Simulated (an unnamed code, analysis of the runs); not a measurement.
# Scatterers in a linear P chain, part 4 of 4

Which defect blocks the current most, and in which spin?

unnamed code; DFT LDA, plane waves, PAW; relaxation of a chain's period (the session's first sound run).

So far, conductance of the junction (G₀): step 5 (transmission, 16 atoms, defect one P replaced by Rb) 0.00887; step 8 (transmission, 17 atoms, defect N set into the chain) 1.51.

**9. Landauer integrals, 17 atoms**

This step: Landauer integrals over the computed T(E), interpolated linearly between its energies (analysis of the runs above).

This step gave:

```
conductance at 300 K, interpolated from T(E) : 1.510 G₀
thermopower at 300 K                         : -4.384 μV/K
Lorenz number over L0                        : 1.004
```

T(E) held rigid; rough near sharp steps of T(E). Conductance at 300 K against shift of the leads' level:

```csv
shift of the leads' level (eV),conductance at 300 K (G₀)
-1.65,1.46
-1.55,1.52
-1.40,1.88
-1.30,2.08
-1.20,2.07
-1.10,1.90
-0.95,1.62
-0.85,1.49
-0.75,1.40
-0.65,1.35
-0.50,1.32
-0.40,1.32
-0.30,1.34
-0.15,1.40
-0.05,1.47
0.05,1.56
0.15,1.67
0.30,1.86
0.40,1.97
0.50,2.05
0.65,2.08
0.75,2.06
0.85,2.04
0.95,2.04
1.10,2.09
1.20,2.17
1.30,2.26
1.40,2.36
1.55,2.48
1.65,2.52
```

T(E) held rigid; rough near sharp steps of T(E). Thermopower at 300 K against shift of the leads' level:

shift of the leads' level (eV), thermopower at 300 K (μV/K) and a bar from the least value:
```
    -1.65        2.7 ######################
    -1.55       -7.2 #####
    -1.40      -10.1 
    -1.30       -3.6 ###########
    -1.20        3.8 ########################
    -1.10        7.5 ##############################
    -0.95        7.0 #############################
    -0.85        5.3 ##########################
    -0.75        3.6 #######################
    -0.65        2.2 #####################
    -0.50        0.4 ##################
    -0.40       -0.6 ################
    -0.30       -1.5 ###############
    -0.15       -3.0 ############
    -0.05       -3.9 ###########
     0.05       -4.8 #########
     0.15       -5.2 ########
     0.30       -4.8 #########
     0.40       -3.6 ###########
     0.50       -2.0 ##############
     0.65        0.2 #################
     0.75        0.7 ##################
     0.85        0.5 ##################
     0.95       -0.4 #################
     1.10       -2.0 ##############
     1.20       -2.9 ############
     1.30       -3.2 ############
     1.40       -3.0 ############
     1.55       -1.7 ##############
     1.65       -0.7 ################
```

The two levels move by half the bias each and T(E) is held rigid. Table of current from the zero-bias T(E) by bias:

```csv
bias (V),current from the zero-bias T(E) (μA)
0.000,0
0.100,11.7
0.200,23.5
0.300,35.3
0.400,47.3
0.500,59.4
0.600,71.7
0.700,84.1
0.800,96.8
0.900,110
1.000,123
1.100,136
1.200,149
1.300,162
1.400,175
1.500,189
1.600,202
1.700,216
1.800,230
1.900,244
2.000,258
```

The thermopower is -4.38 μV/K. The Lorenz ratio is 1.00, where the Wiedemann-Franz law gives 1. Moving the level by up to 0.1 eV either way gives -5.1 to -3.5 μV/K.

**10. A repeat with changed settings: output.transmission.temperature = 600.0**

This step: DFT LDA, plane waves, PAW; transmission of a junction in a chain; changed: output.transmission.temperature = 600.0 (unnamed code).

System of this step: linear P chain, one P replaced by Rb. The cell holds 16 atoms: 15 P and 1 Rb. Cell: a = 7.500 Å, b = 7.500 Å, c = 35.342 Å, α = 90.0°, β = 90.0°, γ = 90.0°. Regions: held atoms, 7 atoms (7 P); free atoms, 9 atoms (8 P and 1 Rb). Vacuum lies along a and b. The structure's axis is c.

The atoms of the transmission run (one P replaced by Rb) are kept and the input is varied, to see whether the result depends on it. The ELF is not written this time.

input.yaml reads:

```yaml
crystal:
  lattice:
    - [7.5, 0.0, 0.0]
    - [0.0, 7.5, 0.0]
    - [0.0, 0.0, 35.3417887778]
  atoms:
    - { symbol: P, position: [0.5, 0.5, 0.0] }
    - { symbol: P, position: [0.5, 0.5, 0.058902983] }
    - { symbol: P, position: [0.5, 0.5, 0.117805967] }
    - { symbol: P, position: [0.5, 0.5, 0.17670895] }
    - { symbol: P, position: [0.5, 0.5, 0.232777776] }
    - { symbol: P, position: [0.5, 0.5, 0.3014795731] }
    - { symbol: P, position: [0.5, 0.5, 0.3584107397] }
    - { symbol: P, position: [0.5, 0.5, 0.4132947362] }
    - { symbol: Rb, position: [0.5, 0.5, 0.5] }
    - { symbol: P, position: [0.5, 0.5, 0.5867052638] }
    - { symbol: P, position: [0.5, 0.5, 0.6415892603] }
    - { symbol: P, position: [0.5, 0.5, 0.6985204269] }
    - { symbol: P, position: [0.5, 0.5, 0.767222224] }
    - { symbol: P, position: [0.5, 0.5, 0.82329105] }
    - { symbol: P, position: [0.5, 0.5, 0.882194033] }
    - { symbol: P, position: [0.5, 0.5, 0.941097017] }
kpoints:
  mp_grid: { grid: [1, 1, 4] }
scf:
  occupations: { method: fermi_dirac, width: 0.05 }
hamiltonian:
  xc: lda
output:
  transmission:
    e_range: [-2, 2]
    de: 0.035
    kmesh: [1, 1]
    reduced_basis: true
    leads: [[15, 0]]
    temperature: 600.0
  dos: { projected: true, e_range: [-4, 3] }
  write_potential: true
  write_density: true
  volumetric_format: npy
```

The run is started by

```
dft run input.yaml --threads 4 --pin off --max-ram 8192MiB --backend cpu --events-out ev --progress --plain --runs-dir out
```

Numbers of over 12 decimals in the logs are rounded to 6 here.

Output:

```text
[...]
Crystal: 16 atoms, lattice volume = 1987.976 Å³
Basis set: ecut = 420 eV, 38911 PW (Γ)
Bands: 58, of which v1, the nominal top of the filled ones, is band 42 counted from 1 (41 counted from 0)
Symmetry: 16 space group operations
[...]
k-points: 3 of 4
[...]
SCF iter   1: F=—  HF=-14039.844275 eV  |F-HF|=—  |Δ(HF+E_count)|=         —  Δρ=4.57e-3  dr2=9.83e-1  ethr=1.77e-3  ⟨swp⟩=8.7  Hψ=1031  notcnv=0  defer=5
[...]
SCF iter   8: F=-14039.765094 eV  HF=-14039.765094 eV  |F-HF|=1.01e-8  |Δ(HF+E_count)|=   3.44e-8  Δρ=1.12e-6  dr2=3.59e-8  ethr=1.19e-10  ⟨swp⟩=13.0  Hψ=836  notcnv=0
SCF 1 converged in 8 iterations: F = -14039.765094 eV  dr2 = 3.59e-8
[...]
transmission: 44 of 264 steps passed
transmission: 88 of 264 steps passed
[...]
transmission: 264 of 264 steps passed
[...]
SCF converged after 8 iterations
Free energy (F): -14039.765094 eV
[...]
Internal energy: -14039.749774 eV  (E = F + TS)
E sigma→0 (E₀):  -14039.757434 eV
Entropy (-TS):   -0.015320 eV (-0.958 meV/atom)
Fermi energy:    -3.311733 eV
[...]
--- Band table (eV) ---
  k-point 0: bands = [... 38 lower, -3.8860, -3.5905, -3.5905, -3.5403, -3.0651, -3.0651, -2.1748, -2.1748, ... 12 higher]
  k-point 1: bands = [... 38 lower, -3.8750, -3.6033, -3.6033, -3.5685, -3.0570, -3.0570, -2.1860, -2.1860, ... 12 higher]
  k-point 2: bands = [... 38 lower, -3.8634, -3.6166, -3.6166, -3.5968, -3.0491, -3.0491, -2.1970, -2.1970, ... 12 higher]
--- Transmission ---
  basis      : 497 plane waves across, 44 finite elements along
  points     : 1, standing for a mesh of 1 x 1
[...]
filled         : 63.7 meV under the level at which it is neutral
    channels       : 3.000000e0 a spin
[...]
junction   : crystal 0 to crystal 0, 0.35 to 33.61 Å
    transmission   : 8.810657e-3 a spin
[...]
conductance    : 1.3034e12 S/m² at 600 K (1.3034e12 on every other energy)
[...]
resistance     : 7.6478e-1 Ω µm² beyond half of each lead's own
```

Elapsed: 11 s, on 4 threads of AMD EPYC 9R45, shared host; peak memory 2.3 GiB.

Numbers from this step:

```yaml
energy_at_zero_smearing: -14039.7574 eV
transmission_at_the_energy_nearest_the_fermi_level_one_spin: 0.008811
step_of_the_lead_s_hamiltonian: 100.5 meV
conductance_of_the_junction: 0.009462 G₀
```

Table of transmission, one spin by energy, zero at the Fermi level:

```csv
energy (eV),"transmission, one spin"
-2.000,0.0270
-1.790,0.0186
-1.615,0.0136
-1.405,0.00958
-1.195,0.00711
-0.985,0.00592
-0.810,0.00735
-0.600,0.0326
-0.390,0.0494
-0.215,0.0197
-0.005,0.00881
0.205,0.00626
0.415,0.00585
0.590,0.00629
0.800,0.00772
1.010,0.0107
1.185,0.0155
1.395,0.0285
1.605,0.0653
1.815,0.199
```

The open channels of the lead, one spin stays at 3 for energy from -2 to 1.99 eV.

It took 11 s against 11 s for the run it varies, and the conductance is 0.00946 G₀ against 0.00887 G₀.

The transmission at the energy nearest the Fermi level, one spin, channels at the energy nearest the Fermi level, one spin, step of the lead's Hamiltonian and conductance of the junction stay within 0.2 % plus 0.001 of the run it varies.

**11. Summary of results**

* conductance of the perfect wire: 3.00 G₀
* conductance, one P replaced by Rb: 0.00887 G₀ (one error term of 53 %, so a rough value at best)
* thermopower, one P replaced by Rb: 19.6 μV/K (rough, as the conductance is)
* conductance, N set into the chain: 1.51 G₀
* thermopower, N set into the chain: -4.38 μV/K

In words: The lowest conductance comes with one P replaced by Rb (0.00887 G₀) and the highest with N set into the chain (1.51 G₀). With one P replaced by Rb, 0 % of the conductance of that run's own lead (3.00 G₀) is left, so it blocks most of the current. With N set into the chain, 50 % of the conductance of that run's own lead (3.00 G₀) is left. Transport is coherent and elastic here: the atoms are frozen, so scattering by vibrations plays no part. The free region is short: held atoms still bear up to 0.9 eV/Å after a relaxation. In 3 runs the program finds the step of the lead's Hamiltonian too large, so longer leads may change the transmission. One term of the program's error estimate for a conductance, of a junction or of the perfect wire, reaches 58 % in this session. A cell with an odd number of electrons ran without spin; a level of the scatterer near the Fermi level could split if spin were allowed. The lead's cell of one atom keeps the chain straight and evenly spaced; a zigzag or dimerised form may lie lower.

[Logs are printed without paths, hosts, clocks, repeated set-up lines and the standing remarks that a program may print on its own settings, such as how far it seeks lower states.]

[Hosts, paths, dates, database ids (printed as entryN), source tags and the programs' standing remarks are cut or masked in the printed files.]
